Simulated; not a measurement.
# MgI2/MgI2 (1T multilayer): band gap by G0W0 on PBEsol, part 2 of 2

How far does one-shot GW move the PBEsol gap of MgI2/MgI2 (1T multilayer)?

PBEsol, then G0W0 on it, plane waves, PAW. Known limits of the many-body steps: not at the basis limit; coarse mesh for a sheet; no spin-orbit coupling.

So far. Step 3 (Bands along the symmetry lines): The gap is indirect, with the least direct gap 0.45 eV higher.

## Step 4: The quasiparticle correction

G0W0 replaces the xc potential by the self-energy, built once from these orbitals. Only a window of levels is corrected, while the sums run over the empty bands that the input names.

This step: G0W0 on PBEsol, plane waves, PAW.

input.yaml

```yaml
crystal:
  lattice:
    - [4.0666847973, 0.0, 0.0]
    - [-2.0333423986, 3.5218523436, 0.0]
    - [0.0, 0.0, 43.1]
  atoms:
    - { symbol: Mg, position: [0.0, 0.0, 0.4233971977] }
    - { symbol: I, position: [0.3333333333, 0.6666666667, 0.4622465358] }
    - { symbol: I, position: [0.6666666667, 0.3333333333, 0.384465235] }
    - { symbol: Mg, position: [0.0, 0.0, 0.5766028023] }
    - { symbol: I, position: [0.3333333333, 0.6666666667, 0.615534765] }
    - { symbol: I, position: [0.6666666667, 0.3333333333, 0.5377534642] }
  periodic: [true, true, false]
kpoints:
  mp_grid: { grid: [3, 3, 1] }
hamiltonian:
  xc: pbesol
scf:
  occupations: { method: fixed }
  convergence: { dr2_threshold: 1.0e-10 }
gw:
  n_empty_bands: 734
  ecut_chi: 65.0
  qp_bands: [v2, c2]
  qp_kpoints: band_edges
  screening: { model: contour_deformation }
```

Run with:

```bash
$ dft run input.yaml --threads 8 --pin off --max-ram 17510MiB --backend cpu --events-out ev --progress --plain --runs-dir out
```

Numbers of over 12 decimals in the logs are rounded to 6 here.

The program printed:

```text
[...]
Crystal: 6 atoms, lattice volume = 617.290 Å³
Basis set: ecut = 420 eV, 12025 PW (Γ)
Bands: 53, of which v1, the nominal top of the filled ones, is band 44 counted from 1 (43 counted from 0)
Symmetry: 12 space group operations
[...]
k-points: 3 of 9
[...]
SCF iter   1: F=—  HF=-33559.253978 eV  |F-HF|=—  |Δ(HF+E_count)|=         —  Δρ=1.12e-3  dr2=1.07e-2  ethr=1.77e-3  ⟨swp⟩=8.0  Hψ=695  notcnv=0  defer=21
[...]
SCF iter   9: F=-33559.247760 eV  HF=-33559.247760 eV  |F-HF|=2.18e-10  |Δ(HF+E_count)|=   6.53e-9  Δρ=9.14e-8  dr2=6.97e-11  ethr=1.00e-12  ⟨swp⟩=30.3  Hψ=1439  notcnv=0
SCF 1 converged in 9 iterations: F = -33559.247760 eV  dr2 = 6.97e-11
[...]
G₀W₀ screening: q 1/3
[... further progress lines ...]
[...]
SCF converged after 9 iterations
Free energy (F): -33559.247760 eV
[...]
Internal energy: -33559.247760 eV  (E = F + TS)
E sigma→0 (E₀):  -33559.247760 eV
Fermi energy:    -6.207103 eV
[...]
--- Band table (eV) ---
  k-point 0: bands = [... 40 lower, -6.2816, -6.2816, -6.2071, -6.2071, -2.2447, -1.6948 (-1.6948°), -1.4241 (-1.4241°), -1.3596 (-1.3596°), ... 5 higher]
  k-point 1: bands = [... 40 lower, -7.0681, -6.7719, -6.7311, -6.5569, -2.3222, -2.0883, -1.1386, -0.7400, ... 5 higher]
  k-point 2: bands = [... 40 lower, -7.4387, -7.4387, -6.9406, -6.9406, -2.2296, -1.5663, -0.3473, -0.3473, ... 5 higher]
  ° read free of the cell's end (the report's vacuum.weakly_bound_levels)
--- G₀W₀: contour deformation, 6 samples at zero and on the imaginary axis and 0 off it, 9 q-points, 734 empty bands' worth ---
  eigenvalues of the whole cell's RPA ε∞ on this k-mesh (on a slab, of 1 + 4πα/V) = 1.2326, 2.4585, 2.4585; static W/v taken at q = 0 is 0.497182
  bands read: the sum over 778 bands ends inside a degenerate multiplet in 1 slot, whose members it reads at an even weight; the widest, k=0: bands 778 to 779 (counted from 1) at 1/2 each
  gw.qp_kpoints: band_edges: 3 of 3 stored k-points solved, in 1 pass; an edge of the gap read off the rows below is read off those points alone
    ik  band        ε_KS         Σx   Σc(E_QP)       V_xc       Z   E_QP_lin       E_QP  E_QP is
     0    43     -6.2071   -18.0387     1.8559   -15.2801  0.7881    -7.1218    -7.1098  root
     0    44     -6.2071   -18.0387     1.8559   -15.2801  0.7881    -7.1218    -7.1098  root
     0    45     -2.2447    -6.9735    -3.4793   -11.2581  0.8166    -1.4311    -1.4395  root
     0    46     -1.6948    -6.7102    -3.4917   -11.0888  0.8127    -0.7965    -0.8079  root
     1    43     -6.7311   -17.5767     1.9385   -14.6686  0.7833    -7.7159    -7.7007  root
     1    44     -6.5569   -17.7043     1.8938   -14.8915  0.7861    -7.4888    -7.4759  root
     1    45     -2.3222    -6.5083    -3.5326   -10.8238  0.8058    -1.5312    -1.5392  root
     1    46     -2.0883    -6.2796    -3.5936   -10.6776  0.8043    -1.2750    -1.2839  root
     2    43     -6.9406   -17.1738     1.8685   -14.4025  0.7852    -7.8560    -7.8434  root
     2    44     -6.9406   -17.1738     1.8685   -14.4025  0.7852    -7.8560    -7.8434  root
     2    45     -2.2296    -6.4755    -3.4078   -10.5996  0.8076    -1.5068    -1.5133  root
     2    46     -1.5663    -7.2290    -3.5653   -11.6640  0.8002    -0.6855    -0.6966  root
```

Elapsed: 98 s, on 8 threads of Arm Neoverse V1, shared host; peak memory 5.8 GiB.

Numbers from this step:

```yaml
bands_summed: 778
plane_waves_in_the_screening_matrix: 759
q_points_in_the_mesh: 9
g0w0_gap_on_the_mesh: 5.571 eV
k_of_the_valence_top: 0, 0, 0
k_of_the_conduction_bottom: 0, 0.3333, 0
starting_gap_on_the_mesh: 3.885 eV
z_at_the_valence_top: 0.7881
z_at_the_conduction_bottom: 0.8058
least_direct_g0w0_gap_on_the_computed_points: 5.670 eV
```

The gap on the mesh goes from 3.88 eV to 5.57 eV, a correction of +1.69 eV. Between the two edge states, bare exchange in place of the xc potential would open the gap by 7.07 eV, and correlation takes back 5.39 eV. The start differs from the 3.53 eV found before because this mesh misses an edge.

Limits: finite bands, cutoff and mesh; coarse mesh for a sheet; no spin-orbit coupling. v1 is the top filled band, c1 the lowest empty one. Levels before and after the correction, in eV, zero at the valence-band top of each column:

```csv
,conduction bottom,valence top
Kohn-Sham,3.88,0.00
G0W0,5.57,0.00
```

```csv
,level,occupation,energy (eV)
Kohn-Sham,Γ v2-v1,2,0.000
Kohn-Sham,Γ c1,0,3.962
Kohn-Sham,Γ c2,0,4.512
Kohn-Sham,(0 0.333 0) v2,2,-0.524
Kohn-Sham,(0 0.333 0) v1,2,-0.350
Kohn-Sham,(0 0.333 0) c1,0,3.885
Kohn-Sham,(0 0.333 0) c2,0,4.119
G0W0,Γ v2-v1,2,0.000
G0W0,Γ c1,0,5.670
G0W0,Γ c2,0,6.302
G0W0,(0 0.333 0) v2,2,-0.591
G0W0,(0 0.333 0) v1,2,-0.366
G0W0,(0 0.333 0) c1,0,5.571
G0W0,(0 0.333 0) c2,0,5.826
```

The parts of the quasiparticle energy at the two band edges (eV; QP = start + Σx + Σc − Vxc):

```csv
run,edge,start,Σx,Σc,Vxc,Z,QP
G0W0,valence top,-6.21,-18.04,1.86,-15.28,0.79,-7.11
G0W0,conduction bottom,-2.32,-6.51,-3.53,-10.82,0.81,-1.54
```

## Step 5: Spin-orbit coupling

The many-body steps leave out spin-orbit coupling, so its effect is taken from a two-component run, with twice the bands.

This step: DFT, PBEsol with spin-orbit coupling, plane waves, PAW.

input.yaml, the sections that differ from step 4:

```yaml
kpoints:
  mp_grid: { grid: [6, 6, 1] }
  band_path:
    path: [[0.0, 0.0, 0.0], [0.5, 0.0, 0.0], [0.3333333333, 0.3333333333, 0.0]]
    npoints: 1
scf:
  occupations: { method: fixed }
  n_extra_bands: 12
magnetization:
  noncollinear: true
  spin_orbit: true
output:
  eigenvalues: true
  forces: true
  stress: true
  write_density: true
  write_potential: true
  elf: true
  volumetric_format: npy
# crystal, hamiltonian: as in step 4
# gw: removed
```

The program printed:

```text
[...]
non-collinear run that drives no moment, with spin-orbit: no starting moment large enough to seed its density (crystal.atoms[].spin), no starting occupations that ask for one, no magnetisation constraint and no magnetic field, so the semilocal B_xc is pinned to zero
Crystal: 6 atoms, lattice volume = 617.290 Å³
Basis set: ecut = 420 eV, 12025 PW (Γ), exchange–correlation on 60×60×600 points (8 copies of the dense FFT grid, shifted against one another)
Bands: 100, of which v1, the nominal top of the filled ones, is band 88 counted from 1 (87 counted from 0)
Symmetry: 12 space group operations + 12 with time reversal
[...]
k-points: 7 of 36
Projection manifold: j_resolved (fully-relativistic pseudo-atomic orbitals)
[...]
SCF iter   1: F=—  HF=-33571.810147 eV  |F-HF|=—  |Δ(HF+E_count)|=         —  Δρ=9.34e-3  dr2=9.23e-1  dr2_m=0.00e0 (ungated)  ethr=1.06e-3  |M|=0.00e0 ∫|m|=0.00e0 μB  |m|>n=0.0e0 m-floor=0.0e0 τ_xc=0.0e0  β_m=0.30  ⟨swp⟩=2.0  Hψ=1992  notcnv=0  defer=56
[...]
spin=Noncollinear: Resta preconditioning applied to the charge; magnetization (m_x, m_y, m_z) channels mix plain (no charge-response kernel on spin).
SCF iter   2: F=—  HF=-33571.618276 eV  |F-HF|=—  |Δ(HF+E_count)|=   1.92e-1  Δρ=6.32e-3  dr2=3.73e-1  dr2_m=0.00e0 (ungated)  ethr=1.05e-3  |M|=0.00e0 ∫|m|=0.00e0 μB  |m|>n=0.0e0 m-floor=0.0e0 τ_xc=0.0e0  β_m=0.56  ⟨swp⟩=3.7  Hψ=356  notcnv=0  defer=60
[...]
site 1: m = (+0.0000, +0.0000, +0.0000) μB, |m| = 0.0000 μB  (R = 1.19 Å)
  site 2: m = (+0.0000, +0.0000, +0.0000) μB, |m| = 0.0000 μB  (R = 1.19 Å)
  site 3: m = (+0.0000, +0.0000, +0.0000) μB, |m| = 0.0000 μB  (R = 1.19 Å)
  site 4: m = (+0.0000, +0.0000, +0.0000) μB, |m| = 0.0000 μB  (R = 1.19 Å)
  site 5: m = (+0.0000, +0.0000, +0.0000) μB, |m| = 0.0000 μB  (R = 1.19 Å)
Free energy (F): -33571.529007 eV
[...]
Internal energy: -33571.529007 eV  (E = F + TS)
E sigma→0 (E₀):  -33571.529007 eV
Fermi energy:    -5.870558 eV
[...]
--- Forces (eV/Å), atoms counted from 1 ---
  atom   1  Mg     0.00000000     0.00000000    -0.03237176
  atom   2  I      0.00000000     0.00000000    -0.02178471
  atom   3  I     -0.00000000    -0.00000000    -0.08080211
  atom   4  Mg     0.00000000    -0.00000000     0.03237176
  atom   5  I      0.00000000     0.00000000     0.08080211
  atom   6  I     -0.00000000    -0.00000000     0.02178471
  max |Σ_I F_I| component: 1.73e-18 eV/Å
--- 2D stress c σ (N/m, compression-positive) ---
        1.759682      -0.000000       0.000000
       -0.000000       1.759682       0.000000
        0.000000       0.000000       0.000000
  P = ½ c Tr σ = 1.7597 N/m
--- Band table (eV; the first three rows and the last of 7) ---
  k-point 0: bands = [... 84 lower, -5.9472, -5.9472, -5.8706, -5.8706, -2.2545, -2.2545, -1.7033 (-1.7033°), -1.7033 (-1.7033°), ... 8 higher]
  k-point 1: bands = [... 84 lower, -6.2951, -6.2951, -6.0785, -6.0785, -1.5049 (-1.5049°), -1.5049 (-1.5049°), -1.3501 (-1.3501°), -1.3501 (-1.3501°), ... 8 higher]
  k-point 2: bands = [... 84 lower, -6.5771, -6.5771, -6.3655, -6.3655, -2.3281, -2.3281, -2.0943, -2.0943, ... 8 higher]
  k-point 6: bands = [... 84 lower, -7.0318, -7.0318, -6.8445, -6.8445, -2.2420, -2.2420, -1.5835, -1.5835, ... 8 higher]
  ° read free of the cell's end (the report's vacuum.weakly_bound_levels)
[key lines of the parts left out:]
SCF converged after 9 iterations
Magnetization: |M| = 0.0000 μB,  M = (+0.0000, +0.0000, +0.0000) μB
```

The job ended after 35 s (8 threads; peak memory 4.5 GiB; 4.5 min of CPU time).

This step gave:

- gap: 3.165 eV
- valence top at: Γ
- conduction bottom at: M
- least direct gap: 3.616 eV
- cell height: 43.1 Å
- thickness between outer atoms: 9.959 Å
- ionisation potential (top face): 5.871 eV
- electron affinity (top face): 2.706 eV

The gap stands −0.36 eV against PBEsol.

With spin-orbit coupling the PBEsol gap goes from 3.530 eV to 3.165 eV, a change of −0.365 eV, read at the same corners and edge points and on the mesh. Added to the G0W0 gap, 5.571 eV, it gives 5.206 eV.

## Step 6: What came out

```
PBEsol gap                 : 3.53 eV, indirect
G0W0 gap on the mesh       : 5.57 eV, from k = Γ to k = (0.000, 0.333, 0.000)
with the spin-orbit change : 5.21 eV
GW settings                : 3×3×1 mesh, 734 empty bands, screening to 65 eV
known limits               : not at the basis limit; coarse mesh for a sheet
```

The starting gap on the GW mesh lies 0.36 eV above that of the first step, which used other files or more points, so the gap over the zone is lower by roughly that much. G0W0 changes the gap by +1.69 eV, from 3.88 eV to 5.57 eV on the mesh: the valence edge shifts by −0.90 eV and the conduction edge by +0.78 eV on the run's own scale; in a sheet such absolute shifts are far from their band limit. Z is 0.79 and 0.81 at the edges, as usual for well-defined quasiparticles. The GW step took 98 s, about 16 times the 6 s of the PBEsol step. The run is at finite bands, cutoff and mesh; with a second rung (346 bands and 36 eV gave 5.44 eV, 778 bands and 65 eV 5.57 eV), a line in one over the bands estimates the limit at 5.68 eV on this mesh. The mesh in the plane is coarse for a sheet; gap and any exciton binding can still move on denser ones.

[Paths, hosts, dates, memory and timing lines, banners, echoed tables and standing remarks are left out of the program output.]

[Logs are printed without paths, hosts, clocks, repeated set-up lines and the standing remarks that a program may print on its own settings, such as how far it seeks lower states.]

[Runs of the session that timed out or met a known fault of the program may be left out.]

[Cells called generated may have been cut or substituted from an entry of the Crystallography Open Database or the Materials Project.]

[Hosts, paths, dates, database ids (printed as entryN), source tags and the programs' standing remarks are cut or masked in the printed files.]
